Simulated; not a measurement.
## 2H-CrTe2 bilayer (AA) in a perpendicular field

Aim: how the 2H-CrTe2 bilayer (AA) screens a field along its normal, and what the field does to its bands. A positive field points along +c.

Method: plane-wave DFT, r2SCAN-D4, built-in PAW.

Most raw output is cut from this account.

## 1. Starting point

The cell holds 6 atoms: 4 Te and 2 Cr. Its edges and angles: a = 3.690 Å, b = 3.690 Å, c = 50.211 Å, α = 90.0°, β = 90.0°, γ = 120.0°. Regions: layer 1: 2H-CrTe2, 3 atoms (2 Te and 1 Cr); layer 2: 2H-CrTe2, 3 atoms (2 Te and 1 Cr). Vacuum lies along c.

## 2. Relaxation

The starting cell is a guess, so the in-plane lattice and the atoms are relaxed first, with the slab cut off from its images along the normal.

Contents of input.yaml:

```yaml
crystal:
  lattice:
    - [3.69, 0.0, 0.0]
    - [-1.845, 3.19563374, 0.0]
    - [0.0, 0.0, 50.2107539955]
  atoms:
    - { symbol: Te, position: [0.3333333333, 0.6666666667, 0.4042958606] }
    - { symbol: Cr, position: [0.0, 0.0, 0.4357171872] }
    - { symbol: Te, position: [0.3333333333, 0.6666666667, 0.4671385138] }
    - { symbol: Te, position: [0.3333333333, 0.6666666667, 0.5328614862] }
    - { symbol: Cr, position: [0.0, 0.0, 0.5642828128] }
    - { symbol: Te, position: [0.3333333333, 0.6666666667, 0.5957041394] }
  periodic: [true, true, false]
kpoints:
  mp_grid: { grid: [12, 12, 1] }
hamiltonian:
  xc: r2scan
  dispersion: d4
scf:
  occupations: { method: fermi_dirac, width: 0.05 }
  convergence: { dr2_threshold: 1.0e-09 }
relax:
  f_tol: 0.004
  max_steps: 90
  cell: {}
output:
  write_potential: true
  write_density: true
  volumetric_format: npy
```

Run with:

```console
$ dft run input.yaml --threads 4 --pin off --max-ram 12288MiB --backend cpu --events-out ev --progress --plain --runs-dir out
```

Wall time 6.2 min (4 threads of Arm Neoverse V1, shared host); peak memory 2.2 GiB.

The steps of the relaxation:

```
step  energy less that of the first step (eV)  largest force component (eV/Å)  volume (Å³)
   1                                   0.0000                          0.5471       592.08
   2                                  -0.2985                          0.9893       562.90
   3                                  -0.5681                          0.6328       543.58
   4                                  -0.6283                          0.6047       507.63
   5                                  -0.7075                          0.1151       526.91
   6                                  -0.7110                          0.0640       522.21
   7                                  -0.7116                          0.0017       522.81
  8*                                  -0.7089                          0.0014       522.81
```

Relaxation steps marked * repeat the geometry before them on a plane-wave basis chosen anew for their cell, so energy and pressure can jump there.

The run keeps the 12 symmetry operations that it works with, so distortions that break them were not tested.

```
cell as run  before  after  change
      a (Å)   3.690  3.467  -6.0 %
      b (Å)   3.690  3.467  -6.0 %
```

The atoms that moved most (Å, along periodic axes as changes of fractional coordinates times the final cell, across vacuum about the mean position):

```
atom     dx     dy      dz  length
 Te1  0.000  0.000  -0.704   0.704
 Te6  0.000  0.000   0.704   0.704
 Cr5  0.000  0.000   0.593   0.593
 Cr2  0.000  0.000  -0.593   0.593
 Te3  0.000  0.000  -0.482   0.482
 Te4  0.000  0.000   0.482   0.482
```

Final coordinates:

```xyz
6
Lattice="3.4674 0.0000 0.0000 -1.7337 3.0029 0.0000 0.0000 0.0000 50.2108" Properties=species:S:1:pos:R:3
Te    0.0000    2.0019   19.5964
Cr    0.0000    0.0000   21.2843
Te    0.0000    2.0019   22.9731
Te    0.0000    2.0019   27.2377
Cr    0.0000    0.0000   28.9264
Te    0.0000    2.0019   30.6143
```

This step gave:

```yaml
energy_at_zero_smearing: -34745.4423 eV
```

The lattice constant a goes from 3.690 to 3.467 Å.

## 3. Single point, field 0

A sawtooth potential applies the field, turning back in the middle of the vacuum. With the dipole correction the typed value is the field outside the slab. The induced dipole is small, so the SCF threshold is tight.

The cell differs from the one that the last finished run ended in (c 50.211 → 29.018 Å).

Contents of input.yaml:

```yaml
crystal:
  lattice:
    - [3.4674491345, 0.0, 0.0]
    - [-1.7337245673, 3.0028990368, 0.0]
    - [0.0, 0.0, 29.0179016402]
  atoms:
    - { symbol: Te, position: [0.3333333333, 0.6666666667, 0.3101533706] }
    - { symbol: Cr, position: [0.0, 0.0, 0.3683214386] }
    - { symbol: Te, position: [0.3333333333, 0.6666666667, 0.4265174804] }
    - { symbol: Te, position: [0.3333333333, 0.6666666667, 0.5734825196] }
    - { symbol: Cr, position: [0.0, 0.0, 0.6316785614] }
    - { symbol: Te, position: [0.3333333333, 0.6666666667, 0.6898466294] }
kpoints:
  mp_grid: { grid: [18, 18, 1] }
  band_path:
    path: [[0, 0, 0], [0.5, 0, 0], [0.33333333, 0.33333333, 0], [0, 0, 0]]
    npoints: 16
hamiltonian:
  xc: r2scan
  dispersion: d4
scf:
  occupations: { method: fermi_dirac, width: 0.02585 }
  convergence: { dr2_threshold: 1.0e-10 }
efield:
  axis: 3
  dipole_correction: true
  ramp_position: 0.97
  ramp_width: 0.06
  amplitude: 0
output:
  dos: { projected: true, e_range: [-6, 5] }
  bader: true
  write_potential: true
  write_density: true
  volumetric_format: npy
  elf: true
```

Wall time 86 s (4 threads); peak memory 1.7 GiB; 5.7 min of CPU time.

This step gave:

```
dipole along the normal            : 9.82e-7 e·Å
gap along the path                 : 0.5646 eV
smallest direct gap along the path : 0.5646 eV
ionisation energy, upper face      : 4.946 eV
electron affinity, upper face      : 4.381 eV
gap, the smaller of path and mesh  : 0.5646 eV
```

Running mean over a fixed 2.6 Å (it still follows the layers) of the planar mean; the ramp of the sawtooth is left out. Electron's electrostatic potential energy less the Fermi level against z:

z (Å), electron's electrostatic potential energy less the Fermi level (eV) and a bar from the least value:
```
      3.5       4.67 ##############################
      4.0       4.67 ##############################
      4.5       4.67 ##############################
      5.0       4.66 ##############################
      5.5       4.65 ##############################
      6.0       4.59 ##############################
      6.5       4.35 #############################
      7.0       3.39 ##########################
      7.5       1.88 ######################
      8.0       0.84 ###################
      8.5      -0.86 ###############
      9.0      -2.68 ##########
      9.5      -4.35 #####
     10.0      -5.18 ###
     10.5      -6.08 
     11.0      -5.88 #
     11.5      -5.00 ###
     12.0      -4.03 ######
     12.5      -2.22 ###########
     13.0      -0.41 ################
     13.5       1.07 ####################
     14.0       1.98 #######################
     14.5       2.86 #########################
     15.0       2.02 #######################
     15.5       1.11 ####################
     16.0      -0.35 ################
     16.5      -2.16 ###########
     17.0      -3.97 ######
     17.5      -4.97 ###
     18.0      -5.84 #
     18.5      -6.10 
     19.0      -5.21 ##
     19.5      -4.40 #####
     20.0      -2.75 #########
     20.5      -0.93 ##############
     21.0       0.79 ###################
     21.5       1.83 ######################
     22.0       3.33 ##########################
     22.5       4.33 #############################
     23.0       4.59 ##############################
     23.5       4.65 ##############################
     24.0       4.66 ##############################
     24.5       4.67 ##############################
     25.0       4.67 ##############################
     25.5       4.67 ##############################
```

The density of states has structure finer than the step of the table below, so its rows give means over 0.25 eV, whole bins alone (the curve runs from -6 to 2.27 eV). Peaks (eV: height): -1.810: 19.0, -1.530: 15.0, -1.420: 14.1, -0.620: 15.6, 0.620: 13.2, 0.670: 15.2, 0.730: 14.7.

Table of density of states by energy, zero at the Fermi level of the run, which the smearing sets inside the gap; means over each step:

```
energy (eV)  density of states (states/eV a cell)
      -5.75                                  2.07
      -5.50                                  3.26
      -5.25                                  3.94
      -5.00                                  4.63
      -4.75                                  5.40
      -4.50                                  2.08
      -4.25                                  2.72
      -4.00                                  5.18
      -3.75                                  6.34
      -3.50                                  3.53
      -3.25                                  3.56
      -3.00                                  3.21
      -2.75                                  4.09
      -2.50                                  5.43
      -2.25                                  5.24
      -2.00                                  4.50
      -1.75                                  9.15
      -1.50                                  10.7
      -1.25                                  6.02
      -1.00                                  3.79
      -0.75                                  8.35
      -0.50                                  6.26
      -0.25                                 0.648
       0.00                                     0
       0.25                                 0.631
       0.50                                  6.80
       0.75                                  11.6
       1.00                                  5.25
       1.25                                  5.45
       1.50                                  6.07
       1.75                                  4.13
       2.00                                  2.80
```

Projected DOS per atom over height of the atomic layer and energy from the Fermi level. Layers: Te Cr Te Te Cr Te from below.

Ten even steps from '0' (0.01 states/eV) to '9' (3.90 states/eV), each cell a mean:
```
010010
121121
141141
151151
091190
000000
000000
070070
030030
242242
353353
121121
131131
111111
111111
212212
212212
101101
212212
202202
101101
000000
```
Columns: height of the atomic layer (Å) from 9 to 20.0 (not evenly spaced); rows upwards: energy from the Fermi level (eV) from -5.96 to 2.23.

Electronic bands along the path, in eV, zero at the Fermi level of the run, which the smearing sets inside the gap:

```
  point  band 43  band 44  band 45  band 46  band 47  band 48  band 49  band 50
      Γ    -1.04    -1.04    -0.62    -0.41     2.94     2.94     2.98     2.98
halfway    -1.34    -1.33    -0.83    -0.76     0.82     0.95     1.40     1.50
      M    -1.00    -0.93    -0.92    -0.90     0.50     0.51     0.68     0.71
halfway    -1.81    -1.53    -0.49    -0.46     0.46     0.47     0.86     0.93
      K    -1.82    -1.56    -0.30    -0.28     0.29     0.29     1.02     1.14
halfway    -1.42    -1.09    -0.72    -0.68     0.71     0.83     0.94     0.99
      Γ    -1.04    -1.04    -0.62    -0.41     2.94     2.94     2.98     2.98
```

Valence density in the ca plane at fractional y = 0.667, with atoms of Te within 0.2 Å of it. It is the smooth field of the valence electrons, not physical close to the nuclei.

Ten steps, logarithmic in the rise over the least value, from '0' (0 e/Å³) to '9' (15 e/Å³), each cell a mean:
```
00000000000000000011111122111111000000011111
00000000000000000011111122111110000000001111
00000000000000000112222222222221100000112222
00000000000000001233432211233432100001123433
00000000000000001357863211247874210001247864
00000000000000002379984212258996310001369985
00000000000000001368974212248985310001358984
00000000000000001245643211235653210001235653
00000000000000000122322211223322100000122332
```
Columns run along c (16.0 Å, from fractional 0.06 to 0.61 of the cell), rows up along a (3.5 Å). Atoms in or near the plane, at fractional coordinates: Te at (0.31, 0.33), Te at (0.43, 0.33), Te at (0.57, 0.33).

Electrostatic potential energy in the ca plane at fractional y = 0.667, with atoms of Te within 0.2 Å of it. With pseudopotentials it is smooth inside the atoms' cores, unlike the true potential.

Ten even steps from '0' (-15 eV) to '9' (41 eV), each cell a mean:
```
44444444444444443333333222233333334443333333
44444444444444443333333222233333344443333333
44444444444444443332223222232223334443332223
44444444444444443210002333210001334443310001
44444444444444433104620233203640233433104630
44444444444444433039970233108982133433129970
44444444444444433028950233106971133433117960
44444444444444433201101233200100234433200100
44444444444444443321112322321112334443321112
```
Columns run along c (16.0 Å, from fractional 0.06 to 0.61 of the cell; values clipped at the 3rd and 97th percentile), rows up along a (3.5 Å). Atoms in or near the plane, at fractional coordinates: Te at (0.31, 0.33), Te at (0.43, 0.33), Te at (0.57, 0.33).

ELF in the ca plane at fractional y = 0.667, with atoms of Te within 0.2 Å of it. It is the smooth field of the valence electrons, not physical close to the nuclei.

Values, 5 rows by 16 columns, each cell a mean:
```
0.00 0.00 0.00 0.00 0.00 0.04 0.19 0.36 0.16 0.13 0.36 0.21 0.04 0.06 0.25 0.34
0.00 0.00 0.00 0.00 0.03 0.26 0.52 0.50 0.32 0.28 0.51 0.51 0.17 0.27 0.51 0.51
0.00 0.00 0.00 0.01 0.19 0.74 0.61 0.21 0.43 0.40 0.23 0.54 0.41 0.56 0.41 0.30
0.00 0.00 0.00 0.01 0.25 0.79 0.55 0.10 0.39 0.38 0.13 0.46 0.44 0.58 0.31 0.20
0.00 0.00 0.00 0.00 0.07 0.50 0.66 0.47 0.42 0.38 0.48 0.63 0.29 0.43 0.57 0.51
```
Columns run along c (16.0 Å, from fractional 0.06 to 0.61 of the cell), rows up along a (3.5 Å). Atoms in or near the plane, at fractional coordinates: Te at (0.31, 0.33), Te at (0.43, 0.33), Te at (0.57, 0.33).

The gap is 0.56 eV, with the valence edge 4.95 eV and the conduction edge 4.38 eV under the upper vacuum level. Spin-orbit coupling, left out in this run, matters for the bands of elements this heavy.

## 4. Single point, field 0.1 V/Å

input.yaml, as its differences from that of step 3:

```diff
@@ -26,8 +26,6 @@
   dipole_correction: true
-  ramp_position: 0.97
-  ramp_width: 0.06
-  amplitude: 0
+  ramp_position: 0.9683
+  ramp_width: 0.0634
+  amplitude: 0.1
 output:
-  dos: { projected: true, e_range: [-6, 5] }
-  bader: true
   write_potential: true
@@ -35,2 +33 @@
   volumetric_format: npy
-  elf: true
```

Wall time 77 s (4 threads); peak memory 1.7 GiB.

The dipole is 0.0713 e·Å, and the gap 0.439 eV.

## 5. Single point, field -0.1 V/Å

input.yaml, as its differences from that of step 4:

```diff
@@ -28,3 +28,3 @@
   ramp_width: 0.0634
-  amplitude: 0.1
+  amplitude: -0.1
 output:
```

It took 78 s on 4 threads; peak memory 1.7 GiB.

The dipole is -0.0713 e·Å, and the gap 0.439 eV.

## 6. Atoms held, field 0.2 V/Å

input.yaml, as its differences from that of step 5:

```diff
@@ -28,3 +28,3 @@
   ramp_width: 0.0634
-  amplitude: -0.1
+  amplitude: 0.2
 output:
```

The job ended after 86 s (4 threads; peak memory 1.7 GiB).

The dipole is 0.143 e·Å, and the gap 0.305 eV.

## 7. Single point, field -0.2 V/Å

input.yaml, as its differences from that of step 6:

```diff
@@ -28,3 +28,3 @@
   ramp_width: 0.0634
-  amplitude: 0.2
+  amplitude: -0.2
 output:
```

Run time: 84 s. Hardware: 4 threads; peak memory 1.7 GiB; 5.5 min of CPU time.

The dipole is -0.143 e·Å, and the gap 0.305 eV.

## 8. Atoms held, field 0.35 V/Å

input.yaml, as its differences from that of step 7:

```diff
@@ -26,6 +26,8 @@
   dipole_correction: true
-  ramp_position: 0.9683
-  ramp_width: 0.0634
-  amplitude: -0.2
+  ramp_position: 0.9481
+  ramp_width: 0.1038
+  amplitude: 0.35
 output:
+  dos: { projected: true, e_range: [-6, 5] }
+  bader: true
   write_potential: true
@@ -33 +35,2 @@
   volumetric_format: npy
+  elf: true
```

Elapsed: 1.8 min, on 4 threads; peak memory 1.7 GiB.

The dipole is 0.252 e·Å, and the gap 0.140 eV.

## 9. Response, atoms held

This step: plane-wave DFT, r2SCAN-D4, built-in PAW; response to a field along the normal, atoms held.

The dipoles give the slope, and the difference of two potentials shows where the field is screened.

Numbers from this step:

```yaml
equivalent_conductor_thickness_p_eps_0ae: 12.39 Å
distance_between_the_outer_atoms: 11.02 Å
```

Dipole of the cell against applied field:

```
applied field (V/Å)  dipole of the cell (e·Å)
             -0.200                    -0.143
             -0.100                   -0.0713
              0.000                    9.8e-7
              0.100                    0.0713
              0.200                     0.143
              0.350                     0.252
```

Local field over the applied field, running mean. From the potentials at -0.1 and 0.1 V/Å; running mean over 2.5 Å. Table of local field over applied field by z:

```
z (Å)  local field over applied field
  4.5                           0.997
  5.0                           0.991
  5.5                           0.975
  6.0                           0.934
  6.5                           0.847
  7.0                           0.707
  7.5                           0.539
  8.0                           0.367
  8.5                           0.210
  9.0                          0.0985
  9.5                          0.0521
 10.0                          0.0340
 10.5                          0.0228
 11.0                          0.0249
 11.5                          0.0353
 12.0                          0.0506
 12.5                           0.101
 13.0                           0.201
 13.5                           0.315
 14.0                           0.405
 14.5                           0.440
 15.0                           0.407
 15.5                           0.319
 16.0                           0.205
 16.5                           0.104
 17.0                          0.0516
 17.5                          0.0357
 18.0                          0.0252
 18.5                          0.0227
 19.0                          0.0335
 19.5                          0.0512
 20.0                          0.0961
 20.5                           0.205
 21.0                           0.361
 21.5                           0.533
 22.0                           0.701
 22.5                           0.843
 23.0                           0.931
 23.5                           0.974
 24.0                           0.991
 24.5                           0.997
```

[end of part 1 of 2]

[Logs are printed without paths, hosts, clocks, repeated set-up lines and the standing remarks that a program may print on its own settings, such as how far it seeks lower states.]

[Hosts, paths, dates, database ids (printed as entryN), source tags and the programs' standing remarks are cut or masked in the printed files.]

[Maps of the electrostatic potential energy from the program leave out the sawtooth potential of an applied field or a dipole correction, so their vacuum need not be flat; planar profiles and work functions include it.]

[The density of states shown here was stored with 400 of the rows of the run's finer table, so its peaks can read low, often by over a quarter, or be missed, and its means over a window can be off by a tenth or more.]
